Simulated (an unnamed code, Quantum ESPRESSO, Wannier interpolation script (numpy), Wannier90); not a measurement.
# 2H MoSe2 monolayer: intrinsic spin Hall effect, part 3 of 3

Wanted: a Wannier model of 2H MoSe2 monolayer with spin–orbit coupling and its spin Hall conductivity.

Quantum ESPRESSO and Wannier90; PBE, plane waves, spinors with spin–orbit coupling; Wannier interpolation.

So far. Step 4 (The state with spin–orbit coupling): The run, held to time reversal, converged; its Fermi energy lies at 2.28 eV on this program's zero.

### Step 10. Berry-phase sums

Level of this step: Wannier interpolation of PBE plane-wave DFT on spinors with spin-orbit coupling, PseudoDojo norm-conserving fully relativistic potentials; rigid bands, intrinsic parts (Wannier interpolation script (numpy)).

Now the model is summed over the zone. Several meshes show the convergence; the finer ones use the symmetry of the state to skip equivalent points.

A script takes Wannier90's subspace and gauge as they are, with no iterations of its own, and reads the exact spin matrices. Pairs of states closer than 0.02 eV are damped in the spin and orbital sums (the key broadening serves the optics alone). Meshes are rounded to multiples of the Wannier mesh, and the results are averaged over the point group, which imposes its zeros and equalities. The cell holds 16.6 Å along the normal, vacuum included. Logs give S/cm of that cell; tables and results give the sheet's conductance, and components with a current or field along the normal have no meaning.

Input file berry.in:

```
seed = w
model = wannier90
reduce_mesh = true
fermi_energy = 2.30619
temperature = 300
threads = 4
meshes = 55 55 1  120 120 1  180 180 1
outer_window = -12.84 23.34
frozen_window = -12.84 6.04
broadening = 0.1
plane = -0.5 -0.5 -0.0  1 0 0  0 1 0
plane_points = 61
filled_bands = 18
```

The run is started by

```sh
$ python berry.py berry.in
```

The program printed:

```text
Wannier interpolation of Berry-phase quantities

 bands 94, functions 28, k-points 25 (5 5 1), neighbours 8
 states in the outer window: 76 to 92; frozen: 26 to 26
 subspace: Omega_I = 32.8025 A^2 [...]; least singular value of the projections 3.15e-02; [...]; share on the trial orbitals 0.9144
 total spread 52.9092 A^2
   n      centre (A)                     spread (A^2)
   1    0.0997   -0.0678    8.2750     8.6054
   2    0.0996   -0.0679    8.2750     8.6055
   3    0.0178   -0.0234    8.2750     1.3829
   4    0.0178   -0.0234    8.2750     1.3829
   5   -0.0010   -0.0028    8.2750     1.5014
   6   -0.0010   -0.0028    8.2750     1.5014
[...]
sums are averaged over 24 operations of the point group (12 with time reversal)
 model ready after 1 s

 anomalous Hall conductivity at the Fermi level (S/cm)
   mesh            T = 0: yz          zx          xy    |  T: yz          zx          xy       seconds   points summed
   55   55    1          0.0         0.0         0.0  |         0.0         0.0         0.0       1.1      3025
  120  120    1          0.0         0.0         0.0  |         0.0         0.0         0.0       0.6      1525
  180  180    1          0.0         0.0         0.0  |         0.0         0.0         0.0       1.1      3175
 mesh 55 55 1: spin Hall z:xy x:yz y:zx       1.5       2.5       2.1; orbital      53.6      75.0     473.9; Nernst   0.000   0.000   0.000
 mesh 120 120 1: spin Hall z:xy x:yz y:zx      -0.6       2.4       2.1; orbital      63.6      75.0     471.2; Nernst   0.000   0.000   0.000
 mesh 180 180 1: spin Hall z:xy x:yz y:zx      -0.3       2.4       2.1; orbital      63.5      75.0     471.1; Nernst   0.000   0.000   0.000
 largest part removed by the averaging on the shifted mesh 55 55 1 (noise of model and mesh): ahc 2, shc 0, ohc 30

 at the Fermi level, T = 300 K: states below 17.966, density of states 0.076 /eV a cell
[...]
plasma energies xx yy zz (eV):    1.783    1.783    0.000
[...]
spin Hall conductivity ((hbar/e) S/cm); rows current, columns field
   x         0.0        0.0        0.0
             0.0        0.0        2.4
             0.0       -2.1        0.0
   y         0.0        0.0       -2.4
             0.0        0.0        0.0
             2.1        0.0        0.0
   z         0.0       -0.3        0.0
             0.3        0.0        0.0
             0.0        0.0        0.0
 orbital (atom-centred) Hall conductivity ((hbar/e) S/cm); rows current, columns field
   x         0.0        0.0        0.0
             0.0        0.0       75.0
             0.0     -471.1        0.0
   y         0.0        0.0      -75.0
             0.0        0.0        0.0
           471.1        0.0        0.0
   z         0.0       63.5        0.0
           -63.5        0.0        0.0
             0.0        0.0        0.0
[...]
curvature map on 61 x 61 points: largest |Omega| x y z (A^2)        0.0        0.0       77.8

 hybrid Wannier centres of the lowest 18 bands of the model
   normal  place   least direct gap (eV)   Z2
   b3      0.0          0.922                  0

 done after 6 s
```

It took 6.1 s on 4 threads of Arm Neoverse V2, shared host; peak memory 0.19 GiB; 14 s of CPU time.

The model misses the run's bands near the Fermi energy by more than 50 meV r.m.s. or 400 meV, so its sums are not taken as properties.

Numbers from this step:

```
least singular value of the projections            : 0.03146
miss along the path near the Fermi energy, r.m.s.  : 0.1597 eV
miss along the path near the Fermi energy, largest : 1.301 eV
```

### Step 11. Spin Hall conductivity by postw90

postw90 gives one component by its own formula, as a check of size and sign.

Input file w.win:

```
(the same file with)
berry = true
berry_task = shc
shc_method = qiao
berry_kmesh = 55 55 1
shc_alpha = 1
shc_beta = 2
shc_gamma = 3
kubo_adpt_smr = false
kubo_smr_fixed_en_width = 0.1
fermi_energy_min = 1.3062
fermi_energy_max = 3.3062
fermi_energy_step = 0.1
```

The run is started by

```sh
$ OMP_NUM_THREADS=1 mpirun -n 4 postw90.x w > shc.out
```

The program printed:

```text
[excerpt: banners, tables of k-points and intermediate centres left out]
                                    SYSTEM
                                    ------
                              Lattice Vectors (Ang)
                    a_1     3.319376  -0.000000   0.000000
                    a_2    -1.659688   2.874664   0.000000
                    a_3     0.000000   0.000000  16.550000
                   Unit Cell Volume:     157.92162  (Ang^3)
                        Reciprocal-Space Vectors (Ang^-1)
                    b_1     1.892881   1.092856  -0.000000
                    b_2     0.000000   2.185711  -0.000000
                    b_3    -0.000000  -0.000000   0.379649
 *----------------------------------------------------------------------------*
 |   Site       Fractional Coordinate          Cartesian Coordinate (Ang)     |
 +----------------------------------------------------------------------------+
 | mo   1   0.00000   0.00000   0.50000   |    0.00000   0.00000   8.27500    |
 | se   1   0.33333   0.66667   0.60082   |   -0.00000   1.91644   9.94361    |
 | se   2   0.33333   0.66667   0.39918   |   -0.00000   1.91644   6.60639    |
 *----------------------------------------------------------------------------*
 *-------------------------------- POSTW90 -----------------------------------*
 |  Number of Wannier Functions               :                28             |
 |  Number of electrons per state             :                 1             |
 |  Scissor shift applied to conduction bands :             0.000             |
 |  Number of valence bands                   :       not defined             |
 |  Fermi energy     :      21 steps from    1.306 to    3.306 eV             |
 |  Output verbosity (1=low, 5=high)          :                 1             |
[... cut ...]
 | Completeness relation is fully satisfied [Eq. (B1), PRB 56, 12847 (1997)]  |
 +----------------------------------------------------------------------------+
 |                  b_k Vectors (Ang^-1) and Weights (Ang^2)                  |
 |                  ----------------------------------------                  |
 |            No.         b_k(x)      b_k(y)      b_k(z)        w_b           |
 |            ---        --------------------------------     --------        |
 +----------------------------------------------------------------------------+
 |                           b_k Directions (Ang^-1)                          |
 |                           -----------------------                          |
 |            No.           x           y           z                         |
 |            ---        --------------------------------                     |
 +----------------------------------------------------------------------------+
 Reading restart information from file w.chk :
 written on   at 23:13:10 ... done
 Reading overlaps from w.mmn in get_AA_R
 Computed and read Wannier centres different. This can happen for guiding_centres=T
 Reading spin matrices from w.spn in get_SS_R : Created
 Reading spin matrices from w.spn in get_SHC_R : Created
 Reading overlaps from w.mmn in get_SHC_R
 Properties calculated in module  b e r r y
   * Spin Hall Conductivity
     Qiao's SHC (Phys.Rev.B 98.214402)
     Fermi energy scan
 Calculation started
   k-points       wall      diff
 Interpolation grid: 55 55 1
 Using fixed smearing
       fixed smearing width    0.100 eV
 Output data files related to Spin Hall conductivity:
   * w-shc-fermiscan.dat
 All done: postw90 exiting
```

T = 0 K, mesh [55, 55, 1]. The spin Hall conductivity, z:xy by shift of the Fermi energy, zero at the Fermi energy typed for the model:

| shift of the Fermi energy (eV) | spin Hall conductivity, z:xy ((hbar/e) e²/h) |
| --- | --- |
| -1.000 | 0.002 |
| -0.900 | 0.01 |
| -0.800 | 0.01 |
| -0.700 | 0.011 |
| -0.600 | 0.015 |
| -0.500 | 0 |
| -0.400 | 0.001 |
| -0.300 | -0.006 |
| -0.200 | -0.014 |
| -0.100 | 0 |
| 0.000 | 0.007 |
| 0.100 | -0.013 |
| 0.200 | -0.017 |
| 0.300 | 0.007 |
| 0.400 | 0.001 |
| 0.500 | 0.011 |
| 0.600 | 0.011 |
| 0.700 | 0.011 |
| 0.800 | 0.018 |
| 0.900 | 0.041 |
| 1.000 | 0.129 |

The scan is centred on the Fermi energy typed for the model. At zero temperature and on this coarse mesh it is a rough check.

### Step 12. Summary of results

```yaml
hall_conductivities: none obtained
```

No Hall value is taken from this chain: the model missed its limits, as told above.

[Logs and program files are shortened in this print: banners, set-up blocks, solver, clock and traceback lines can be left out without a mark of their own.]

[Logs are printed without paths, hosts, clocks, repeated set-up lines and the standing remarks that a program may print on its own settings, such as how far it seeks lower states.]

[Hosts, paths, dates, database ids (printed as entryN), source tags and the programs' standing remarks are cut or masked in the printed files.]

[Where a cell is said to come from a database of computed structures, the database is the Materials Project.]

[Lattice constants of own cells that a recipe calls measured were typed without a cited source.]

[This study's Quantum ESPRESSO runs used version 7.5.]
